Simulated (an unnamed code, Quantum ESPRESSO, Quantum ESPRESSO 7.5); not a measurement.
## From contact to tunnelling: vacuum gaps between two Al(100) faces

How fast does transmission decay with width? The series: vacuum gaps between two Al(100) faces.

Program: Quantum ESPRESSO 7.5. Level of theory: plane-wave DFT, PBE, GBRV ultrasoft pseudopotentials (cross-check by the unnamed code with PAW datasets). Results are calculated unless marked as measured.

This is a report of a sequence of runs, with most program output left out.

## 1. Set-up

The cell holds 12 atoms: 12 Al. Cell: a = 2.857 Å, b = 2.857 Å, c = 25.220 Å, α = 90.0°, β = 90.0°, γ = 90.0°. It derives from Al. Regions: left lead, 6 atoms (6 Al); right lead, 6 atoms (6 Al). The structure is stacked along c, and the current runs across the ab planes.

## 2. SCF with pw.x, 3 Å

One periodic cell holds a stretch of lead, the junction and more lead; the atoms stay as built.

The input, j0.scf.in:

```
&control
  prefix = 'j0.scf'
  outdir = './out'
  pseudo_dir = './pseudo'
  calculation = 'scf'
  tprnfor = .true.
/
&system
  ibrav = 0
  nat = 12
  ntyp = 1
  ecutwfc = 40
  ecutrho = 200
  occupations = 'smearing'
  smearing = 'mv'
  degauss = 0.01
/
&electrons
  conv_thr = 1e-07
  mixing_beta = 0.25
  electron_maxstep = 120
  mixing_mode = 'local-TF'
/
ATOMIC_SPECIES
  Al  26.9815  al_pbe_v1.uspp.F.UPF
CELL_PARAMETERS angstrom
  2.85671139599365 0.00000000000000 0.00000000000000
  0.00000000000000 2.85671139599365 0.00000000000000
  0.00000000000000 0.00000000000000 25.22000000000000
ATOMIC_POSITIONS crystal
  Al  0.000000000000 0.000000000000 0.000000000000
  Al  0.500000000000 0.500000000000 0.080095162569
  Al  0.000000000000 0.000000000000 0.160190325139
  Al  0.500000000000 0.500000000000 0.240285487708
  Al  0.000000000000 0.000000000000 0.320380650278
  Al  0.500000000000 0.500000000000 0.400475812847
  Al  0.000000000000 0.000000000000 0.519429024584
  Al  0.500000000000 0.500000000000 0.599524187153
  Al  0.000000000000 0.000000000000 0.679619349722
  Al  0.500000000000 0.500000000000 0.759714512292
  Al  0.000000000000 0.000000000000 0.839809674861
  Al  0.500000000000 0.500000000000 0.919904837431
K_POINTS automatic
  8 8 1 0 0 0
```

Started as:

```sh
OMP_NUM_THREADS=1 mpirun -n 4 pw.x -nk 4 -in j0.scf.in > j0.scf.out
```

4 MPI ranks of Arm Neoverse N1, shared host.

Read from the output:

* free energy: -1094.5966 eV
* Fermi energy: 7.446 eV

The run needed 26 iterations to bring the estimated error under 1e-07 Ry; the largest force on any atom, held or free, is 0.60 eV/Å.

## 3. Transmission with pwcond.x, 3 Å

prefixt takes both regions from one run: the lead from 0 to bdl, the scattering region from bdl to bds (units of alat). ikind = 1 puts the same lead on both sides. The program's T_tot counts both spins in a run without spin; the tables below give T per spin.

The input, j0.cond.in:

```
&inputcond
  outdir = './out'
  prefixt = 'j0.scf'
  tran_file = 'j0.cond.dat'
  bdl = 2.8284271247
  bds = 8.8283331790
  ikind = 1
  ewind = 4.0
  epsproj = 1e-05
  nz1 = 7
  energy0 = 0.4
  denergy = -0.4
/
45
  0.00000000 0.00000000 0.00390625
  0.00000000 0.06250000 0.01562500
  0.00000000 0.12500000 0.01562500
  0.00000000 0.18750000 0.01562500
  0.00000000 0.25000000 0.01562500
  0.00000000 0.31250000 0.01562500
  0.00000000 0.37500000 0.01562500
  0.00000000 0.43750000 0.01562500
  0.00000000 0.50000000 0.00781250
  0.06250000 0.06250000 0.01562500
  0.06250000 0.12500000 0.03125000
  0.06250000 0.18750000 0.03125000
  0.06250000 0.25000000 0.03125000
  0.06250000 0.31250000 0.03125000
  0.06250000 0.37500000 0.03125000
  0.06250000 0.43750000 0.03125000
  0.06250000 0.50000000 0.01562500
  0.12500000 0.12500000 0.01562500
  0.12500000 0.18750000 0.03125000
  0.12500000 0.25000000 0.03125000
  0.12500000 0.31250000 0.03125000
  0.12500000 0.37500000 0.03125000
  0.12500000 0.43750000 0.03125000
  0.12500000 0.50000000 0.01562500
  0.18750000 0.18750000 0.01562500
  0.18750000 0.25000000 0.03125000
  0.18750000 0.31250000 0.03125000
  0.18750000 0.37500000 0.03125000
  0.18750000 0.43750000 0.03125000
  0.18750000 0.50000000 0.01562500
  0.25000000 0.25000000 0.01562500
  0.25000000 0.31250000 0.03125000
  0.25000000 0.37500000 0.03125000
  0.25000000 0.43750000 0.03125000
  0.25000000 0.50000000 0.01562500
  0.31250000 0.31250000 0.01562500
  0.31250000 0.37500000 0.03125000
  0.31250000 0.43750000 0.03125000
  0.31250000 0.50000000 0.01562500
  0.37500000 0.37500000 0.01562500
  0.37500000 0.43750000 0.03125000
  0.37500000 0.50000000 0.01562500
  0.43750000 0.43750000 0.01562500
  0.43750000 0.50000000 0.01562500
  0.50000000 0.50000000 0.00390625
3
```

Started as:

```sh
OMP_NUM_THREADS=1 mpirun -n 4 pwcond.x -in j0.cond.in > j0.cond.out
```

This step gave:

```
lead channels at the Fermi level, one spin : 1.504
transmission at the Fermi level, one spin  : 0.7501
conductance                                : 0.7501 G₀
```

Per spin; mean over the k mesh across the current. Open channels, zone mean against energy, zero at the Fermi level:

| energy (eV) | open channels, zone mean |
| --- | --- |
| -0.400 | 1.58 |
| 0.000 | 1.50 |
| 0.400 | 1.71 |

Per spin; mean over the k mesh across the current. Table of transmission, zone mean by energy, zero at the Fermi level:

| energy (eV) | transmission, zone mean |
| --- | --- |
| -0.400 | 0.742 |
| 0.000 | 0.750 |
| 0.400 | 0.832 |

At 0.000 eV; k in fractions of b1, b2. Transmission by k point, the first 40 of 45 rows:

| k1 | k2 | weight | t | channels |
| --- | --- | --- | --- | --- |
| 0 | 0 | 0.003906 | 0.7717 | 1 |
| 0 | 0.0625 | 0.01562 | 0.764 | 1 |
| 0 | 0.125 | 0.01562 | 0.7396 | 1 |
| 0 | 0.1875 | 0.01562 | 0.7269 | 1 |
| 0 | 0.25 | 0.01562 | 0.5403 | 2 |
| 0 | 0.3125 | 0.01562 | 0.2209 | 1 |
| 0 | 0.375 | 0.01562 | 0.5161 | 1 |
| 0 | 0.4375 | 0.01562 | 1.561 | 2 |
| 0 | 0.5 | 0.007812 | 1.551 | 2 |
| 0.0625 | 0.0625 | 0.01562 | 0.7557 | 1 |
| 0.0625 | 0.125 | 0.03125 | 0.7294 | 1 |
| 0.0625 | 0.1875 | 0.03125 | 0.7082 | 1 |
| 0.0625 | 0.25 | 0.03125 | 0.4957 | 2 |
| 0.0625 | 0.3125 | 0.03125 | 0.1972 | 1 |
| 0.0625 | 0.375 | 0.03125 | 0.5032 | 1 |
| 0.0625 | 0.4375 | 0.03125 | 1.54 | 2 |
| 0.0625 | 0.5 | 0.01562 | 1.533 | 2 |
| 0.125 | 0.125 | 0.01562 | 0.6952 | 1 |
| 0.125 | 0.1875 | 0.03125 | 0.6429 | 1 |
| 0.125 | 0.25 | 0.03125 | 0.2961 | 2 |
| 0.125 | 0.3125 | 0.03125 | 0.4377 | 1 |
| 0.125 | 0.375 | 0.03125 | 0.4665 | 1 |
| 0.125 | 0.4375 | 0.03125 | 1.473 | 2 |
| 0.125 | 0.5 | 0.01562 | 1.48 | 2 |
| 0.1875 | 0.1875 | 0.01562 | 0.4865 | 1 |
| 0.1875 | 0.25 | 0.03125 | 0.05389 | 1 |
| 0.1875 | 0.3125 | 0.03125 | 0.1799 | 1 |
| 0.1875 | 0.375 | 0.03125 | 1.232 | 2 |
| 0.1875 | 0.4375 | 0.03125 | 1.373 | 2 |
| 0.1875 | 0.5 | 0.01562 | 1.389 | 2 |
| 0.25 | 0.25 | 0.01562 | 0.05755 | 1 |
| 0.25 | 0.3125 | 0.03125 | 0.1452 | 1 |
| 0.25 | 0.375 | 0.03125 | 1.232 | 2 |
| 0.25 | 0.4375 | 0.03125 | 1.252 | 2 |
| 0.25 | 0.5 | 0.01562 | 1.251 | 2 |
| 0.3125 | 0.3125 | 0.01562 | 1.131 | 3 |
| 0.3125 | 0.375 | 0.03125 | 0.2308 | 1 |
| 0.3125 | 0.4375 | 0.03125 | 1.106 | 2 |
| 0.3125 | 0.5 | 0.01562 | 1.083 | 2 |
| 0.375 | 0.375 | 0.01562 | 1.036 | 3 |

## 4. The same in the unnamed code, 3 Å

As a check, the same structure is run in the unnamed code.

Level of this step: plane-wave DFT, PBE, unnamed-code PAW (unnamed code).

The input, input.yaml:

```yaml
crystal:
  lattice:
    - [2.856711396, 0.0, 0.0]
    - [0.0, 2.856711396, 0.0]
    - [0.0, 0.0, 25.22]
  atoms:
    - { symbol: Al, position: [0.0, 0.0, 0.0] }
    - { symbol: Al, position: [0.5, 0.5, 0.0800951626] }
    - { symbol: Al, position: [0.0, 0.0, 0.1601903251] }
    - { symbol: Al, position: [0.5, 0.5, 0.2402854877] }
    - { symbol: Al, position: [0.0, 0.0, 0.3203806503] }
    - { symbol: Al, position: [0.5, 0.5, 0.4004758128] }
    - { symbol: Al, position: [0.0, 0.0, 0.5194290246] }
    - { symbol: Al, position: [0.5, 0.5, 0.5995241872] }
    - { symbol: Al, position: [0.0, 0.0, 0.6796193497] }
    - { symbol: Al, position: [0.5, 0.5, 0.7597145123] }
    - { symbol: Al, position: [0.0, 0.0, 0.8398096749] }
    - { symbol: Al, position: [0.5, 0.5, 0.9199048374] }
kpoints:
  mp_grid: { grid: [8, 8, 1] }
hamiltonian:
  xc: pbe
scf:
  occupations: { method: fermi_dirac, width: 0.1 }
  convergence: { dr2_threshold: 1.0e-08 }
output:
  transmission: { leads: [[0, 2]], e_range: [-0.4, 0.4], de: 0.4, kmesh: [16, 16] }
  write_potential: true
  write_density: true
  volumetric_format: npy
```

Started as:

```sh
dft run input.yaml --threads 4 --pin off --max-ram 8192MiB --backend cpu --events-out ev --progress --plain --runs-dir out
```

The job ended after 23 s (4 threads; peak memory 0.49 GiB).

This step gave:

```
free energy                                  : -6449.5637 eV
energy at zero smearing                      : -6449.4840 eV
smearing term TS                             : 0.1593 eV
Fermi energy                                 : 7.474 eV
symmetry operations                          : 16
transmission at the Fermi level, one spin    : 0.7534
step of the lead's Hamiltonian over a period : 22.3 meV
```

Per spin; mean over the k mesh across the current. Transmission, zone mean against energy, zero at the Fermi level:

| energy (eV) | transmission, zone mean |
| --- | --- |
| -0.400 | 0.734 |
| 0.000 | 0.753 |
| 0.400 | 0.858 |

Per spin; mean over the k mesh across the current. Table of open channels, zone mean by energy, zero at the Fermi level:

| energy (eV) | open channels, zone mean |
| --- | --- |
| -0.400 | 1.55 |
| 0.000 | 1.50 |
| 0.400 | 1.75 |

The unnamed code finds T = 0.753 against pwcond's 0.750.

## 5. SCF with pw.x, 4 Å

Level of this step: plane-wave DFT, PBE, GBRV ultrasoft pseudopotentials (Quantum ESPRESSO 7.5).

The input, j1.scf.in:

```
&control
  prefix = 'j1.scf'
  outdir = './out'
  pseudo_dir = './pseudo'
  calculation = 'scf'
  tprnfor = .true.
/
&system
  ibrav = 0
  nat = 12
  ntyp = 1
  ecutwfc = 40
  ecutrho = 200
  occupations = 'smearing'
  smearing = 'mv'
  degauss = 0.01
/
&electrons
  conv_thr = 1e-07
  mixing_beta = 0.25
  electron_maxstep = 120
  mixing_mode = 'local-TF'
/
ATOMIC_SPECIES
  Al  26.9815  al_pbe_v1.uspp.F.UPF
CELL_PARAMETERS angstrom
  2.85671139599365 0.00000000000000 0.00000000000000
  0.00000000000000 2.85671139599365 0.00000000000000
  0.00000000000000 0.00000000000000 26.22000000000000
ATOMIC_POSITIONS crystal
  Al  0.000000000000 0.000000000000 0.000000000000
  Al  0.500000000000 0.500000000000 0.077040427155
  Al  0.000000000000 0.000000000000 0.154080854310
  Al  0.500000000000 0.500000000000 0.231121281465
  Al  0.000000000000 0.000000000000 0.308161708619
  Al  0.500000000000 0.500000000000 0.385202135774
  Al  0.000000000000 0.000000000000 0.537757437071
  Al  0.500000000000 0.500000000000 0.614797864226
  Al  0.000000000000 0.000000000000 0.691838291381
  Al  0.500000000000 0.500000000000 0.768878718535
  Al  0.000000000000 0.000000000000 0.845919145690
  Al  0.500000000000 0.500000000000 0.922959572845
K_POINTS automatic
  8 8 1 0 0 0
```

Started as:

```sh
OMP_NUM_THREADS=1 mpirun -n 4 pw.x -nk 4 -in j1.scf.in > j1.scf.out
```

Read from the output:

* free energy: -1094.2200 eV
* Fermi energy: 7.025 eV

## 6. Transmission with pwcond.x, 4 Å

j1.cond.in, as its differences from the input of step 3:

```diff
@@ -2,6 +2,6 @@
   outdir = './out'
-  prefixt = 'j0.scf'
-  tran_file = 'j0.cond.dat'
+  prefixt = 'j1.scf'
+  tran_file = 'j1.cond.dat'
   bdl = 2.8284271247
-  bds = 8.8283331790
+  bds = 9.1783860409
   ikind = 1
```

Started as:

```sh
OMP_NUM_THREADS=1 mpirun -n 4 pwcond.x -in j1.cond.in > j1.cond.out
```

This step gave:

| Item | Value |
| --- | --- |
| transmission at the Fermi level, one spin | 0.1821 |
| conductance | 0.1821 G₀ |

Per spin; mean over the k mesh across the current. Table of transmission, zone mean by energy, zero at the Fermi level:

| energy (eV) | transmission, zone mean |
| --- | --- |
| -0.400 | 0.152 |
| 0.000 | 0.182 |
| 0.400 | 0.225 |

T goes from 0.750 to 0.182, a factor of 4.1.

## 7. The same in the unnamed code, 4 Å

Level of this step: plane-wave DFT, PBE, unnamed-code PAW (unnamed code).

The input, input.yaml:

```yaml
crystal:
  lattice:
    - [2.856711396, 0.0, 0.0]
    - [0.0, 2.856711396, 0.0]
    - [0.0, 0.0, 26.22]
  atoms:
    - { symbol: Al, position: [0.0, 0.0, 0.0] }
    - { symbol: Al, position: [0.5, 0.5, 0.0770404272] }
    - { symbol: Al, position: [0.0, 0.0, 0.1540808543] }
    - { symbol: Al, position: [0.5, 0.5, 0.2311212815] }
    - { symbol: Al, position: [0.0, 0.0, 0.3081617086] }
    - { symbol: Al, position: [0.5, 0.5, 0.3852021358] }
    - { symbol: Al, position: [0.0, 0.0, 0.5377574371] }
    - { symbol: Al, position: [0.5, 0.5, 0.6147978642] }
    - { symbol: Al, position: [0.0, 0.0, 0.6918382914] }
    - { symbol: Al, position: [0.5, 0.5, 0.7688787185] }
    - { symbol: Al, position: [0.0, 0.0, 0.8459191457] }
    - { symbol: Al, position: [0.5, 0.5, 0.9229595728] }
kpoints:
  mp_grid: { grid: [8, 8, 1] }
hamiltonian:
  xc: pbe
scf:
  occupations: { method: fermi_dirac, width: 0.1 }
  convergence: { dr2_threshold: 1.0e-08 }
output:
  transmission: { leads: [[0, 2]], e_range: [-0.4, 0.4], de: 0.4, kmesh: [16, 16] }
  write_potential: true
  write_density: true
  volumetric_format: npy
  elf: true
```

Started as:

```sh
dft run input.yaml --threads 4 --pin off --max-ram 8192MiB --backend cpu --events-out ev --progress --plain --runs-dir out
```

It took 24 s on 4 threads; peak memory 0.5 GiB.

Read from the output:

```
free energy                                  : -6449.1969 eV
energy at zero smearing                      : -6449.1075 eV
smearing term TS                             : 0.1790 eV
Fermi energy                                 : 7.041 eV
transmission at the Fermi level, one spin    : 0.1748
step of the lead's Hamiltonian over a period : 33.7 meV
```

Per spin; mean over the k mesh across the current. The transmission, zone mean by energy, zero at the Fermi level:

| energy (eV) | transmission, zone mean |
| --- | --- |
| -0.400 | 0.145 |
| 0.000 | 0.175 |
| 0.400 | 0.224 |

The unnamed code finds T = 0.175 against pwcond's 0.182.

## 8. Self-consistent run, 5 Å

Level of this step: plane-wave DFT, PBE, GBRV ultrasoft pseudopotentials (Quantum ESPRESSO 7.5).

The input, j2.scf.in:

```
&control
  prefix = 'j2.scf'
  outdir = './out'
  pseudo_dir = './pseudo'
  calculation = 'scf'
  tprnfor = .true.
/
&system
  ibrav = 0
  nat = 12
  ntyp = 1
  ecutwfc = 40
  ecutrho = 200
  occupations = 'smearing'
  smearing = 'mv'
  degauss = 0.01
/
&electrons
  conv_thr = 1e-07
  mixing_beta = 0.25
  electron_maxstep = 120
  mixing_mode = 'local-TF'
/
ATOMIC_SPECIES
  Al  26.9815  al_pbe_v1.uspp.F.UPF
CELL_PARAMETERS angstrom
  2.85671139599365 0.00000000000000 0.00000000000000
  0.00000000000000 2.85671139599365 0.00000000000000
  0.00000000000000 0.00000000000000 27.22000000000000
ATOMIC_POSITIONS crystal
  Al  0.000000000000 0.000000000000 0.000000000000
  Al  0.500000000000 0.500000000000 0.074210139603
  Al  0.000000000000 0.000000000000 0.148420279206
  Al  0.500000000000 0.500000000000 0.222630418810
  Al  0.000000000000 0.000000000000 0.296840558413
  Al  0.500000000000 0.500000000000 0.371050698016
  Al  0.000000000000 0.000000000000 0.554739162381
  Al  0.500000000000 0.500000000000 0.628949301984
  Al  0.000000000000 0.000000000000 0.703159441587
  Al  0.500000000000 0.500000000000 0.777369581190
  Al  0.000000000000 0.000000000000 0.851579720794
  Al  0.500000000000 0.500000000000 0.925789860397
K_POINTS automatic
  8 8 1 0 0 0
```

Started as:

```sh
OMP_NUM_THREADS=1 mpirun -n 4 pw.x -nk 4 -in j2.scf.in > j2.scf.out
```

This step gave:

- free energy: -1094.1621 eV
- Fermi energy: 6.625 eV

## 9. The open system, 5 Å

j2.cond.in, as its differences from the input of step 6:

```diff
@@ -2,6 +2,6 @@
   outdir = './out'
-  prefixt = 'j1.scf'
-  tran_file = 'j1.cond.dat'
+  prefixt = 'j2.scf'
+  tran_file = 'j2.cond.dat'
   bdl = 2.8284271247
-  bds = 9.1783860409
+  bds = 9.5284389029
   ikind = 1
```

Started as:

```sh
OMP_NUM_THREADS=1 mpirun -n 4 pwcond.x -in j2.cond.in > j2.cond.out
```

Read from the output:

| Property | Result |
| --- | --- |
| transmission at the Fermi level, one spin | 0.03475 |
| conductance | 0.03475 G₀ |

Per spin; mean over the k mesh across the current. The transmission, zone mean by energy, zero at the Fermi level:

| energy (eV) | transmission, zone mean |
| --- | --- |
| -0.400 | 0.0337 |
| 0.000 | 0.0348 |
| 0.400 | 0.0493 |

At 0.000 eV; k in fractions of b1, b2. Transmission by k point, the first 40 of 45 rows:

| k1 | k2 | weight | t | channels |
| --- | --- | --- | --- | --- |
| 0 | 0 | 0.003906 | 0.1399 | 1 |
| 0 | 0.0625 | 0.01562 | 0.1319 | 1 |
| 0 | 0.125 | 0.01562 | 0.11 | 1 |
| 0 | 0.1875 | 0.01562 | 0.08545 | 1 |
| 0 | 0.25 | 0.01562 | 0.03201 | 2 |
| 0 | 0.3125 | 0.01562 | 4.02e-4 | 1 |
| 0 | 0.375 | 0.01562 | 5.32e-4 | 1 |
| 0 | 0.4375 | 0.01562 | 0.03359 | 2 |
| 0 | 0.5 | 0.007812 | 0.02361 | 2 |
| 0.0625 | 0.0625 | 0.01562 | 0.1241 | 1 |
| 0.0625 | 0.125 | 0.03125 | 0.1031 | 1 |
| 0.0625 | 0.1875 | 0.03125 | 0.07894 | 1 |
| 0.0625 | 0.25 | 0.03125 | 0.02723 | 2 |
| 0.0625 | 0.3125 | 0.03125 | 3.67e-4 | 1 |
| 0.0625 | 0.375 | 0.03125 | 0.004295 | 1 |
| 0.0625 | 0.4375 | 0.03125 | 0.03239 | 2 |
| 0.0625 | 0.5 | 0.01562 | 0.02241 | 2 |
| 0.125 | 0.125 | 0.01562 | 0.08398 | 1 |
| 0.125 | 0.1875 | 0.03125 | 0.06023 | 1 |
| 0.125 | 0.25 | 0.03125 | 0.01304 | 2 |
| 0.125 | 0.3125 | 0.03125 | 2.58e-4 | 1 |
| 0.125 | 0.375 | 0.03125 | 0.2745 | 1 |
| 0.125 | 0.4375 | 0.03125 | 0.02763 | 2 |
| 0.125 | 0.5 | 0.01562 | 0.01916 | 2 |
| 0.1875 | 0.1875 | 0.01562 | 0.03319 | 1 |
| 0.1875 | 0.25 | 0.03125 | 1.94e-5 | 1 |
| 0.1875 | 0.3125 | 0.03125 | 5.06e-5 | 1 |
| 0.1875 | 0.375 | 0.03125 | 0.004378 | 2 |
| 0.1875 | 0.4375 | 0.03125 | 0.02069 | 2 |
| 0.1875 | 0.5 | 0.01562 | 0.01467 | 2 |
| 0.25 | 0.25 | 0.01562 | 3.48e-5 | 1 |
| 0.25 | 0.3125 | 0.03125 | 0.008839 | 1 |
| 0.25 | 0.375 | 0.03125 | 0.02923 | 2 |
| 0.25 | 0.4375 | 0.03125 | 0.0142 | 2 |
| 0.25 | 0.5 | 0.01562 | 0.009852 | 2 |
| 0.3125 | 0.3125 | 0.01562 | 0.03498 | 3 |
| 0.3125 | 0.375 | 0.03125 | 3.42e-4 | 1 |
| 0.3125 | 0.4375 | 0.03125 | 0.008795 | 2 |
| 0.3125 | 0.5 | 0.01562 | 0.005845 | 2 |
| 0.375 | 0.375 | 0.01562 | 0.01101 | 3 |

T goes from 0.182 to 0.0348, a factor of 5.2.

## 10. Cross-check with the unnamed code, 5 Å

Level of this step: plane-wave DFT, PBE, unnamed-code PAW (unnamed code).

input.yaml, the sections that differ from step 7:

```yaml
crystal:
  lattice:
    - [2.856711396, 0.0, 0.0]
    - [0.0, 2.856711396, 0.0]
    - [0.0, 0.0, 27.22]
  atoms:
    - { symbol: Al, position: [0.0, 0.0, 0.0] }
    - { symbol: Al, position: [0.5, 0.5, 0.0742101396] }
    - { symbol: Al, position: [0.0, 0.0, 0.1484202792] }
    - { symbol: Al, position: [0.5, 0.5, 0.2226304188] }
    - { symbol: Al, position: [0.0, 0.0, 0.2968405584] }
    - { symbol: Al, position: [0.5, 0.5, 0.371050698] }
    - { symbol: Al, position: [0.0, 0.0, 0.5547391624] }
    - { symbol: Al, position: [0.5, 0.5, 0.628949302] }
    - { symbol: Al, position: [0.0, 0.0, 0.7031594416] }
    - { symbol: Al, position: [0.5, 0.5, 0.7773695812] }
    - { symbol: Al, position: [0.0, 0.0, 0.8515797208] }
    - { symbol: Al, position: [0.5, 0.5, 0.9257898604] }
# kpoints, hamiltonian, scf, output: as in step 7
```

Started as:

```sh
dft run input.yaml --threads 4 --pin off --max-ram 8192MiB --backend cpu --events-out ev --progress --plain --runs-dir out
```

The job ended after 25 s (4 threads; peak memory 0.51 GiB; 81 s of CPU time).

Read from the output:

```
free energy                                  : -6449.1230 eV
energy at zero smearing                      : -6449.0409 eV
smearing term TS                             : 0.1642 eV
Fermi energy                                 : 6.637 eV
transmission at the Fermi level, one spin    : 0.03280
lead channels at the Fermi level, one spin   : 1.473
step of the lead's Hamiltonian over a period : 32.6 meV
```

Per spin; mean over the k mesh across the current. Table of transmission, zone mean by energy, zero at the Fermi level:

| energy (eV) | transmission, zone mean |
| --- | --- |
| -0.400 | 0.0335 |
| 0.000 | 0.0328 |
| 0.400 | 0.0607 |

The unnamed code finds T = 0.0328 against pwcond's 0.0348.

(Continued in part 2 of 2.)

[Logs are printed without paths, hosts, clocks, repeated set-up lines and the standing remarks that a program may print on its own settings, such as how far it seeks lower states.]

[Hosts, paths, dates, database ids (printed as entryN), source tags and the programs' standing remarks are cut or masked in the printed files.]

[Maps of the electrostatic potential energy from the unnamed code leave out the sawtooth potential of an applied field or a dipole correction, so their vacuum need not be flat; planar profiles and work functions include it.]
